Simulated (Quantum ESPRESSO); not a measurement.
# Carriers in ZnS (6H polytype, cell built by hand), part 2 of 7

Wanted: the gap, valleys, effective masses and constant-relaxation-time transport of ZnS (6H polytype, cell built by hand).

Quantum ESPRESSO 7.5; DFT PBEsol, scalar-relativistic, plane waves, GBRV ultrasoft pseudopotentials.

So far, gap on the ground-state mesh (eV): step 2 (a first look on a coarse mesh) 1.99.

### Step 3. Relaxing the structure

Gaps and masses hang on the geometry, which is therefore relaxed at this level first.

Contents of relax.in:

```
&control
   calculation = 'vc-relax'
   prefix = 'x'
   outdir = './tmp'
   pseudo_dir = './pseudo'
   tprnfor = .true.
   tstress = .true.
   forc_conv_thr = 2.0d-05
   etot_conv_thr = 1.0d-07
   nstep = 40
/
&system
   ibrav = 0
   nat = 12
   ntyp = 2
   ecutwfc = 45.0
   ecutrho = 270.0
   occupations = 'fixed'
   nbnd = 80
/
&electrons
   conv_thr = 1.0d-11
   mixing_beta = 0.7
   electron_maxstep = 100
/
&ions
/
&cell
   press_conv_thr = 0.1
/
ATOMIC_SPECIES
 Zn     65.3800  Zn.upf
 S      32.0600  S.upf
CELL_PARAMETERS angstrom
     3.823000000    0.000000000    0.000000000
    -1.911500000    3.310815000    0.000000000
     0.000000000    0.000000000   18.728799000
ATOMIC_POSITIONS crystal
 Zn     0.000000000   0.000000000   0.000000000
 Zn     0.333333000   0.666667000   0.166667000
 Zn     0.666667000   0.333333000   0.333333000
 Zn     0.000000000   0.000000000   0.500000000
 Zn     0.666667000   0.333333000   0.666667000
 Zn     0.333333000   0.666667000   0.833333000
 S      0.000000000   0.000000000   0.125000000
 S      0.333333000   0.666667000   0.291667000
 S      0.666667000   0.333333000   0.458333000
 S      0.000000000   0.000000000   0.625000000
 S      0.666667000   0.333333000   0.791667000
 S      0.333333000   0.666667000   0.958333000
K_POINTS automatic
 9 9 2 0 0 0
```

The run is started by

```bash
> OMP_NUM_THREADS=1 mpirun -n 4 pw.x -nk 4 -in relax.in > relax.out
```

The program printed:

```text
[banner, memory and clock lines left out]
Program PWSCF v.7.5

     Message from routine setup:
     using ibrav=0 with symmetry is DISCOURAGED, use correct ibrav instead

     G-vector sticks info

     bravais-lattice index     =            0
     lattice parameter (alat)  =       7.2244  a.u.
     unit-cell volume          =    1599.7265 (a.u.)^3
     number of atoms/cell      =           12
     number of atomic types    =            2
     number of electrons       =       156.00
     number of Kohn-Sham states=           80
     kinetic-energy cutoff     =      45.0000  Ry
     charge density cutoff     =     270.0000  Ry
     scf convergence threshold =      1.0E-11
     mixing beta               =       0.7000
     number of iterations used =            8  plain     mixing
     energy convergence thresh.=      1.0E-07
     force convergence thresh. =      2.0E-05
     press convergence thresh. =      1.0E-01
     Exchange-correlation= SLA  PW   PSX  PSC
                           (   1   4  10   8   0   0   0)
     nstep                     =           40

     celldm(1)=   7.224423  celldm(2)=   0.000000  celldm(3)=   0.000000
     celldm(4)=   0.000000  celldm(5)=   0.000000  celldm(6)=   0.000000

     crystal axes: (cart. coord. in units of alat)
               a(1) = (   1.000000   0.000000   0.000000 )
               a(2) = (  -0.500000   0.866025   0.000000 )
               a(3) = (   0.000000   0.000000   4.898980 )

     reciprocal axes: (cart. coord. in units 2 pi/alat)
               b(1) = (  1.000000  0.577350 -0.000000 )
               b(2) = (  0.000000  1.154701  0.000000 )
               b(3) = (  0.000000 -0.000000  0.204124 )

     PseudoPot. # 1 for Zn read from file:
     ./pseudo/Zn.upf
     Pseudo is Ultrasoft, Zval = 20.0
     Using radial grid of  943 points,  6 beta functions with:
                l(1) =   0
                l(2) =   0
                l(3) =   1
                l(4) =   1
                l(5) =   2
                l(6) =   2
     Q(r) pseudized with  8 coefficients,  rinner =    1.100   1.100   1.100
                                                       1.100   1.100

     PseudoPot. # 2 for S  read from file:
     ./pseudo/S.upf
     Pseudo is Ultrasoft + core correction, Zval =  6.0
     Using radial grid of  907 points,  6 beta functions with:
                l(1) =   0
                l(2) =   0
                l(3) =   1
                l(4) =   1
                l(5) =   2
                l(6) =   2
     Q(r) pseudized with  8 coefficients,  rinner =    1.300   1.300   1.300
                                                       1.300   1.300

     atomic species   valence    mass     pseudopotential
     Zn               20.00    65.38000     Zn( 1.00)
     S                 6.00    32.06000     S ( 1.00)

     12 Sym. Ops. (no inversion) found ( 6 have fractional translation)

   Cartesian axes

     site n.     atom                  positions (alat units)
         1        Zn     tau(   1) = (   0.0000000   0.0000000   0.0000000  )
         2        Zn     tau(   2) = (  -0.0000005   0.5773505   0.8164982  )
         3        Zn     tau(   3) = (   0.5000005   0.2886748   1.6329916  )
         4        Zn     tau(   4) = (   0.0000000   0.0000000   2.4494898  )
         5        Zn     tau(   5) = (   0.5000005   0.2886748   3.2659880  )
         6        Zn     tau(   6) = (  -0.0000005   0.5773505   4.0824814  )
         7        S      tau(   7) = (   0.0000000   0.0000000   0.6123724  )
         8        S      tau(   8) = (  -0.0000005   0.5773505   1.4288707  )
         9        S      tau(   9) = (   0.5000005   0.2886748   2.2453640  )
        10        S      tau(  10) = (   0.0000000   0.0000000   3.0618622  )
        11        S      tau(  11) = (   0.5000005   0.2886748   3.8783605  )
        12        S      tau(  12) = (  -0.0000005   0.5773505   4.6948538  )

     number of k points=    24
                       cart. coord. in units 2pi/alat
        k(    1) = (   0.0000000   0.0000000   0.0000000), wk =   0.0123457
        k(    2) = (   0.0000000   0.0000000  -0.1020621), wk =   0.0123457
        k(    3) = (   0.0000000   0.1283001   0.0000000), wk =   0.0740741
        k(    4) = (   0.0000000   0.1283001  -0.1020621), wk =   0.0740741
        k(    5) = (   0.0000000   0.2566001   0.0000000), wk =   0.0740741
        k(    6) = (   0.0000000   0.2566001  -0.1020621), wk =   0.0740741
        k(    7) = (   0.0000000   0.3849002   0.0000000), wk =   0.0740741
        k(    8) = (   0.0000000   0.3849002  -0.1020621), wk =   0.0740741
        k(    9) = (   0.0000000   0.5132003   0.0000000), wk =   0.0740741
        k(   10) = (   0.0000000   0.5132003  -0.1020621), wk =   0.0740741
        k(   11) = (   0.1111111   0.1924501   0.0000000), wk =   0.0740741
        k(   12) = (   0.1111111   0.1924501  -0.1020621), wk =   0.0740741
        k(   13) = (   0.1111111   0.3207502   0.0000000), wk =   0.1481481
        k(   14) = (   0.1111111   0.3207502  -0.1020621), wk =   0.1481481
        k(   15) = (   0.1111111   0.4490502   0.0000000), wk =   0.1481481
        k(   16) = (   0.1111111   0.4490502  -0.1020621), wk =   0.1481481
        k(   17) = (   0.1111111   0.5773503   0.0000000), wk =   0.0740741
        k(   18) = (   0.1111111   0.5773503  -0.1020621), wk =   0.0740741
        k(   19) = (   0.2222222   0.3849002   0.0000000), wk =   0.0740741
        k(   20) = (   0.2222222   0.3849002  -0.1020621), wk =   0.0740741
        k(   21) = (   0.2222222   0.5132003   0.0000000), wk =   0.1481481
        k(   22) = (   0.2222222   0.5132003  -0.1020621), wk =   0.1481481
        k(   23) = (   0.3333333   0.5773503   0.0000000), wk =   0.0246914
        k(   24) = (   0.3333333   0.5773503  -0.1020621), wk =   0.0246914

     Dense  grid:   119639 G-vectors     FFT dimensions: (  40,  40, 192)

     Smooth grid:    65359 G-vectors     FFT dimensions: (  32,  32, 160)

     Initial potential from superposition of free atoms

     starting charge     155.9990, renormalised to     156.0000
     Starting wfcs are  102 randomized atomic wfcs

     per-process dynamical memory:   162.6 Mb

     Self-consistent Calculation

     iteration #  1     ecut=    45.00 Ry     beta= 0.70
     Davidson diagonalization with overlap
     ethr =  1.00E-02,  avg # of iterations =  2.3

     Threshold (ethr) on eigenvalues was too large:
     Diagonalizing with lowered threshold

     Davidson diagonalization with overlap
     ethr =  3.74E-04,  avg # of iterations =  2.1

     total energy              =   -2911.97169115 Ry
     estimated scf accuracy    <       0.58895787 Ry

[...]
Cell gradient error     =      1.9E-02 kbar

     number of scf cycles    =  10
     number of bfgs steps    =   9

     enthalpy           old  =   -2912.2304875493 Ry
     enthalpy           new  =   -2912.2304875574 Ry

     CASE: enthalpy          _new < enthalpy          _old

     Message from routine bfgs :: compute_trust_radius:
     history already reset at previous step: stopping
     small trust_radius: resetting bfgs history

     new trust radius        =       0.0000377994 bohr
     new conv_thr            =            1.0E-13 Ry

     new unit-cell volume =   1550.98957 a.u.^3 (   229.83294 Ang^3 )
     density =      4.22401 g/cm^3

CELL_PARAMETERS (angstrom)
   3.781629097  -0.000000000   0.000000000
  -1.890814548   3.274986745   0.000000000
   0.000000000   0.000000000  18.557685056

ATOMIC_POSITIONS (crystal)
[...]
Writing config-only to output data dir ./tmp/x.save/ :
     XML data file
     NEW-OLD atomic charge density approx. for the potential
     New effective cutoffs (rho, wfc):  275.63   45.99

     per-process dynamical memory:   221.1 Mb

     Self-consistent Calculation

     iteration #  1     ecut=    45.00 Ry     beta= 0.70
     Davidson diagonalization with overlap
     ethr =  1.00E-06,  avg # of iterations =  2.0

     Threshold (ethr) on eigenvalues was too large:
     Diagonalizing with lowered threshold

     Davidson diagonalization with overlap
     ethr =  8.17E-13,  avg # of iterations =  5.1

     total energy              =   -2912.23048756 Ry
     estimated scf accuracy    <          1.9E-10 Ry

     iteration #  2     ecut=    45.00 Ry     beta= 0.70
     Davidson diagonalization with overlap
     ethr =  1.19E-13,  avg # of iterations =  4.5

     total energy              =   -2912.23048756 Ry
     estimated scf accuracy    <          3.4E-10 Ry

     iteration #  3     ecut=    45.00 Ry     beta= 0.70
     Davidson diagonalization with overlap
     ethr =  1.19E-13,  avg # of iterations =  3.6

     total energy              =   -2912.23048756 Ry
     estimated scf accuracy    <          8.8E-12 Ry

     iteration #  4     ecut=    45.00 Ry     beta= 0.70
     Davidson diagonalization with overlap
     ethr =  1.00E-13,  avg # of iterations =  1.1

     total energy              =   -2912.23048756 Ry
     estimated scf accuracy    <          3.1E-12 Ry

     iteration #  5     ecut=    45.00 Ry     beta= 0.70
     Davidson diagonalization with overlap
     ethr =  1.00E-13,  avg # of iterations =  1.0

     total energy              =   -2912.23048756 Ry
     estimated scf accuracy    <          4.2E-13 Ry

     iteration #  6     ecut=    45.00 Ry     beta= 0.70
     Davidson diagonalization with overlap
     ethr =  1.00E-13,  avg # of iterations =  1.0

     End of self-consistent calculation

          k = 0.0000 0.0000 0.0000 (  8205 PWs)   bands (ev):

[...]
k = 0.1123 0.5837-0.0000 (  8124 PWs)   bands (ev):

  -117.5954-117.5954-117.5927-117.5927-117.5830-117.5830 -71.9247 -71.9246
[...]
k = 0.1123 0.5837-0.1030 (  8152 PWs)   bands (ev):

  -117.5954-117.5954-117.5927-117.5927-117.5830-117.5830 -71.9247 -71.9247
[...]
k = 0.2247 0.3891-0.0000 (  8174 PWs)   bands (ev):

  -117.5954-117.5954-117.5927-117.5927-117.5830-117.5830 -71.9247 -71.9246
[...]
k = 0.2247 0.3891-0.1030 (  8166 PWs)   bands (ev):

  -117.5954-117.5954-117.5927-117.5927-117.5830-117.5830 -71.9247 -71.9247
[...]
k = 0.2247 0.5188-0.0000 (  8147 PWs)   bands (ev):

  -117.5954-117.5954-117.5927-117.5927-117.5830-117.5830 -71.9247 -71.9246
[...]
k = 0.2247 0.5188-0.1030 (  8158 PWs)   bands (ev):

  -117.5954-117.5954-117.5927-117.5927-117.5830-117.5830 -71.9247 -71.9247
[...]
k = 0.3370 0.5837-0.0000 (  8196 PWs)   bands (ev):

  -117.5954-117.5954-117.5928-117.5927-117.5830-117.5830 -71.9247 -71.9247
[...]
k = 0.3370 0.5837-0.1030 (  8148 PWs)   bands (ev):

  -117.5954-117.5954-117.5927-117.5927-117.5830-117.5830 -71.9247 -71.9247
[...]
-71.9210 -71.9210 -71.9124 -71.9124 -71.9121 -71.9121 -71.9121 -71.9121
    -5.0524  -5.0524  -5.0431  -5.0431  -5.0302  -5.0302   0.6580   0.6580
     0.6887   0.6887   0.7410   0.7410   0.8031   0.8031   0.8256   0.8256
     0.8561   0.8561   1.0010   1.0010   1.0451   1.0451   1.0464   1.0464
     1.0854   1.0854   1.1121   1.1121   1.1223   1.1223   1.3819   1.3819
     1.4257   1.4257   1.4442   1.4442   2.1732   2.1732   2.2351   2.2351
     2.4193   2.4193   3.5138   3.5138   3.8888   3.8888   4.2421   4.2421
     5.0653   5.0653   5.2743   5.2743   5.4286   5.4286  11.5929  11.5929

     highest occupied, lowest unoccupied level (ev):     7.0778    9.1959

!    total energy              =   -2912.23048756 Ry
     estimated scf accuracy    <          3.6E-14 Ry

     The total energy is the sum of the following terms:
     one-electron contribution =   -2706.40024797 Ry
     hartree contribution      =    1395.03156744 Ry
     xc contribution           =    -300.92686408 Ry
     ewald contribution        =   -1299.93494296 Ry

     convergence has been achieved in   6 iterations

     Forces acting on atoms (cartesian axes, Ry/au):

[...]
atom    5 type  1   force =    -0.00000000    0.00000000   -0.00000559
     atom    6 type  1   force =    -0.00000000   -0.00000000    0.00001203
     atom    7 type  2   force =     0.00000000   -0.00000000   -0.00002955
     atom    8 type  2   force =     0.00000000   -0.00000000   -0.00000242
     atom    9 type  2   force =     0.00000000    0.00000000    0.00001118
     atom   10 type  2   force =    -0.00000000   -0.00000000   -0.00002955
     atom   11 type  2   force =     0.00000000    0.00000000   -0.00000242
     atom   12 type  2   force =    -0.00000000   -0.00000000    0.00001118

     Total force =     0.000053     Total SCF correction =     0.000001

     Computing stress (Cartesian axis) and pressure

          total   stress  (Ry/bohr**3)                   (kbar)     P=       -0.00
  -0.00000007  -0.00000000   0.00000000           -0.01       -0.00        0.00
   0.00000000  -0.00000007   0.00000000            0.00       -0.01        0.00
   0.00000000   0.00000000   0.00000011            0.00        0.00        0.02

     Message from routine bfgs:
     history already reset at previous step: exiting
     Energy error            =      5.0E-09 Ry
     Gradient error          =      3.0E-05 Ry/Bohr
     Cell gradient error     =      1.7E-02 kbar

     bfgs failed after  11 scf cycles and  10 bfgs steps, convergence not achieved
     (criteria: energy <  1.0E-07 Ry, force <  2.0E-05 Ry/Bohr, cell <  1.0E-01 kbar)

     End of BFGS Geometry Optimization

     Final enthalpy           =   -2912.2304875625 Ry

     File ./tmp/x.bfgs deleted, as requested
Begin final coordinates
     new unit-cell volume =   1550.98957 a.u.^3 (   229.83294 Ang^3 )
     density =      4.22401 g/cm^3

CELL_PARAMETERS (angstrom)
   3.781629097  -0.000000000   0.000000000
  -1.890814548   3.274986745   0.000000000
   0.000000000   0.000000000  18.557685056

ATOMIC_POSITIONS (crystal)
[...]
Zn               0.6666670000        0.3333330000        0.6668315177
Zn               0.3333330000        0.6666670000        0.8332796554
S               -0.0000000000       -0.0000000000        0.1251089461
S                0.3333330000        0.6666670000        0.2916319655
S                0.6666670000        0.3333330000        0.4581206960
S                0.0000000000        0.0000000000        0.6251089461
S                0.6666670000        0.3333330000        0.7916319655
S                0.3333330000        0.6666670000        0.9581206960
End final coordinates

     Writing config-only to output data dir ./tmp/x.save/ :
     XML data file

     XML data file, charge density, pseudopotentials, collected wavefunctions
```

It took 20 min on 4 MPI ranks of Arm Neoverse V1, shared host; peak memory 0.32 GiB.

Step by step:

| step | energy less that of the first step (eV) | largest force (eV/Å) | volume (Å³) |
| --- | --- | --- | --- |
| 1 | 0.0000 | 0.0302 | 237.06 |
| 2 | -0.0318 | 0.0214 | 234.33 |
| 3 | -0.0525 | 0.0154 | 230.30 |
| 4 | -0.0528 | 0.0128 | 229.81 |
| 5 | -0.0528 | 0.0110 | 229.81 |
| 6 | -0.0528 | 0.0093 | 229.81 |
| 7 | -0.0529 | 0.0067 | 229.82 |
| 8 | -0.0529 | 0.0031 | 229.83 |
| 9 | -0.0529 | 0.0013 | 229.83 |
| 10 | -0.0529 | 0.0010 | 229.83 |
| 11 | -0.0529 | 0.0008 | 229.83 |

| conventional cell, symmetrised | before | after | change |
| --- | --- | --- | --- |
| a (Å) | 3.823 | 3.782 | -1.1 % |
| b (Å) | 3.823 | 3.782 | -1.1 % |
| c (Å) | 18.729 | 18.558 | -0.9 % |
| volume (Å³/atom) | 19.75 | 19.15 | -3.0 % |

The relaxed structure:

```cif
data_structure
_symmetry_space_group_name_H-M 'P 1'
_symmetry_Int_Tables_number 1
_cell_length_a 3.7816
_cell_length_b 3.7816
_cell_length_c 18.5577
_cell_angle_alpha 90.000
_cell_angle_beta 90.000
_cell_angle_gamma 120.000
_cell_volume 229.83
loop_
_atom_site_label
_atom_site_type_symbol
_atom_site_fract_x
_atom_site_fract_y
_atom_site_fract_z
_atom_site_occupancy
Zn1 Zn 0.00000 0.00000 0.00003 1
Zn2 Zn 0.33333 0.66667 0.16683 1
Zn3 Zn 0.66667 0.33333 0.33328 1
Zn4 Zn 0.00000 0.00000 0.50003 1
Zn5 Zn 0.66667 0.33333 0.66683 1
Zn6 Zn 0.33333 0.66667 0.83328 1
S7 S 0.00000 0.00000 0.12511 1
S8 S 0.33333 0.66667 0.29163 1
S9 S 0.66667 0.33333 0.45812 1
S10 S 0.00000 0.00000 0.62511 1
S11 S 0.66667 0.33333 0.79163 1
S12 S 0.33333 0.66667 0.95812 1
```

This step gave:

```
free energy                  : -39622.9143 eV
energy per atom              : -3301.9095 eV
volume per atom              : 19.15 Å³
pressure                     : 0 GPa
gap on the ground-state mesh : 2.118 eV
```

The relaxation ends with a largest force of 7.6e-4 eV/Å.

(Continued in part 3 of 7.)

[Launcher and loader lines and one remark on files are left out of these logs.]

[Logs are printed without paths, hosts, clocks, repeated set-up lines and the standing remarks that a program may print on its own settings, such as how far it seeks lower states.]

[Hosts, paths, dates, database ids (printed as entryN), source tags and the programs' standing remarks are cut or masked in the printed files.]
